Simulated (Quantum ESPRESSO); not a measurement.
# CaHf (Pm-3m): faulty phonon inputs, part 2 of 2

Wanted: the program's answer to mistakes in the inputs for CaHf (Pm-3m).

Quantum ESPRESSO 7.5; DFT LDA, scalar-relativistic, plane waves, PseudoDojo norm-conserving pseudopotentials.

So far. Step 3 (Linear response on the mesh): The acoustic modes at Γ come out as far as 0.9 cm⁻¹ from zero, where they should vanish, a small numerical error.

The structure was built from a prototype and need not be the compound's stable phase.

### 4. Zone-centre response: a misspelt key

It starts from a fresh copy of the ground state of step 2.

The input, ph.in:

```
phonons
 &inputph
    prefix='x',
    outdir='./tmp',
    fildyn='b.dyn',
    tr2_ph=1.0d-18,
    alpha_mix(1)=0.4,
    nmix_ph=8,
    tr2ph=1.0d-14,
 /
0.000000000000 0.000000000000 0.000000000000
```

Launch:

```sh
$ OMP_NUM_THREADS=1 mpirun -n 4 ph.x -nk 4 -in ph.in > ph.out
```

The program printed:

```text
[banner, memory and clock lines left out]
Program PHONON v.7.5

 %%%%%%%%%%%%%%%%%%%%%%%%%%%%%%%%%%%%%%%%%%%%%%%%%%%%%%%%%%%%%%%%%%%%%%%%%%%%%%
     Error in routine  read_namelists (1):
      bad line in namelist &inputph: "    tr2ph=1.0d-14," (error could be in the previous line)
 %%%%%%%%%%%%%%%%%%%%%%%%%%%%%%%%%%%%%%%%%%%%%%%%%%%%%%%%%%%%%%%%%%%%%%%%%%%%%%

     stopping ...
```

It took 0.49 s on 4 MPI ranks of Arm Neoverse V1, shared host.

The program refused the input: “Error in routine read_namelists (1): bad line in namelist &inputph: " tr2ph=1.0d-14," (error could be in the previous line)”.

The fault: a misspelt key.

The parser knows a fixed set of names; the spelling has to be mended.

### 5. Linear response at Γ: a threshold far too loose

It starts from a fresh copy of the ground state of step 2.

ph.in, as its differences from that of step 4:

```diff
@@ -5,6 +5,5 @@
     fildyn='b.dyn',
-    tr2_ph=1.0d-18,
+    tr2_ph=1.0d-04,
     alpha_mix(1)=0.4,
     nmix_ph=8,
-    tr2ph=1.0d-14,
  /
```

The program printed:

```text
[banners, grids, parts of the stress and lines that vanish by symmetry left out]
[banner, memory and clock lines left out]
Program PHONON v.7.5

     ./tmp/x.save/

     IMPORTANT: XC functional enforced from input :
     Exchange-correlation= PW
                           (   1   4   0   0   0   0   0)
     Any further DFT definition will be discarded
     Please, verify this is what you really want

     G-vector sticks info

     Reading collected, re-writing distributed wavefunctions in ./tmp/

     Number and degeneracy of irreps per q-point
       N         xq(1)         xq(2)         xq(3)   N irreps
       1   0.000000000   0.000000000   0.000000000       2
        3   3

     Calculation of q =    0.0000000   0.0000000   0.0000000

     phonons

     bravais-lattice index     =            1
     lattice parameter (alat)  =       6.9963  a.u.
     unit-cell volume          =     342.4610 (a.u.)^3
     number of atoms/cell      =            2
     number of atomic types    =            2
     kinetic-energy cut-off    =      60.0000  Ry
     charge density cut-off    =     240.0000  Ry
     convergence threshold     =      1.0E-04
     beta                      =       0.4000
     number of iterations used =            8
     Exchange-correlation= PW
                           (   1   4   0   0   0   0   0)

     celldm(1)=    6.99633  celldm(2)=    0.00000  celldm(3)=    0.00000
     celldm(4)=    0.00000  celldm(5)=    0.00000  celldm(6)=    0.00000

     crystal axes: (cart. coord. in units of alat)
               a(1) = (  1.0000  0.0000  0.0000 )
               a(2) = (  0.0000  1.0000  0.0000 )
               a(3) = (  0.0000  0.0000  1.0000 )

     reciprocal axes: (cart. coord. in units 2 pi/alat)
               b(1) = (  1.0000  0.0000  0.0000 )
               b(2) = (  0.0000  1.0000  0.0000 )
               b(3) = (  0.0000  0.0000  1.0000 )

     Atoms inside the unit cell:

     Cartesian axes

     site n.  atom      mass           positions (alat units)
        1  Ca     40.0780   tau(    1) = (    0.00000    0.00000    0.00000  )
        2  Hf    178.4900   tau(    2) = (    0.50000    0.50000    0.50000  )

     Computing dynamical matrix for
                    q = (   0.0000000   0.0000000   0.0000000 )

     49 Sym.Ops. (with q -> -q+G )

     G cutoff =  297.5721  (  21559 G-vectors)     FFT grid: ( 36, 36, 36)

     number of k points=    35  Gaussian smearing, width (Ry)=  0.0200
                       cart. coord. in units 2pi/alat
        k(    1) = (   0.0000000   0.0000000   0.0000000), wk =   0.0039062
        k(    2) = (   0.0000000   0.0000000   0.1250000), wk =   0.0234375
        k(    3) = (   0.0000000   0.0000000   0.2500000), wk =   0.0234375
        [... further k-points left out ...]

     PseudoPot. # 1 for Ca read from file:
     ./pseudo/Ca.upf
     Pseudo is Norm-conserving + core correction, Zval = 10.0
     Using radial grid of 1724 points,  6 beta functions with:
                l(1) =   0
                l(2) =   0
                l(3) =   1
                l(4) =   1
                l(5) =   2
                l(6) =   2

     PseudoPot. # 2 for Hf read from file:
     ./pseudo/Hf.upf
     Pseudo is Norm-conserving + core correction, Zval = 12.0
     Using radial grid of 1618 points,  8 beta functions with:
                l(1) =   0
                l(2) =   0
                l(3) =   1
                l(4) =   1
                l(5) =   2
                l(6) =   2
                l(7) =   3
                l(8) =   3

     Mode symmetry, O_h (m-3m)  point group:

     Atomic displacements:
     There are    2 irreducible representations

     Representation     1      3 modes -  To be done

     Representation     2      3 modes -  To be done

     Alpha used in Ewald sum =   2.3000

     Representation #   1 modes #   1   2   3

     Self-consistent Calculation
      iter #   1   av.it.:   6.6
      thresh= 1.000E-02 alpha_mix =  0.400 |ddv_scf|^2 =  2.397E-06

     End of self-consistent calculation

     Convergence has been achieved

     Representation #   2 modes #   4   5   6

     Self-consistent Calculation
      iter #   1   av.it.:   6.1
      thresh= 1.000E-02 alpha_mix =  0.400 |ddv_scf|^2 =  2.325E-06

     End of self-consistent calculation

     Convergence has been achieved

     Number of q in the star =    1
     List of q in the star:
          1   0.000000000   0.000000000   0.000000000

     Diagonalizing the dynamical matrix

     q = (    0.000000000   0.000000000   0.000000000 )

 **************************************************************************
     freq (    1) =    -110.854826 [THz] =   -3697.718962 [cm-1]
     freq (    2) =    -110.854826 [THz] =   -3697.718962 [cm-1]
     freq (    3) =    -110.854826 [THz] =   -3697.718962 [cm-1]
     freq (    4) =     -47.175005 [THz] =   -1573.588784 [cm-1]
     freq (    5) =     -47.175005 [THz] =   -1573.588784 [cm-1]
     freq (    6) =     -47.175005 [THz] =   -1573.588784 [cm-1]
 **************************************************************************

     Mode symmetry, O_h (m-3m)  point group:

     freq (   1-   3) =      -3697.7  [cm-1]   --> T_1u G_15  G_4- I
     freq (   4-   6) =      -1573.6  [cm-1]   --> T_1u G_15  G_4- I
```

Run time: 8.5 s. Hardware: 4 MPI ranks; 34 s of CPU time.

The run ended normally, but on settings that are not sound.

The fault: a threshold far too loose; the modes run from -3698 to -1574 cm⁻¹, where the sound run has 1 to 184 cm⁻¹.

The self-consistent response stops after a few iterations; the threshold belongs many orders lower.

### 6. Summary of results

```json
{
  "A misspelt key (ph.x)": "refused: Error in routine read_namelists (1): bad line in namelist &inputph: \" tr2ph=1.0d-14,\" (error could be in the previous line)",
  "A threshold far too loose (ph.x)": "ran to the end; the modes run from -3698 to -1574 cm⁻¹, where the sound run has 1 to 184 cm⁻¹"
}
```

What this shows: An error message ends the chain for a misspelt key. It runs on without an error for a threshold far too loose; there the results, not the exit status, have to be read.

[Host names and launcher messages were left out of these logs when they were recorded.]

[Logs are printed without paths, hosts, clocks, repeated set-up lines and the standing remarks that a program may print on its own settings, such as how far it seeks lower states.]

[Hosts, paths, dates, database ids (printed as entryN), source tags and the programs' standing remarks are cut or masked in the printed files.]
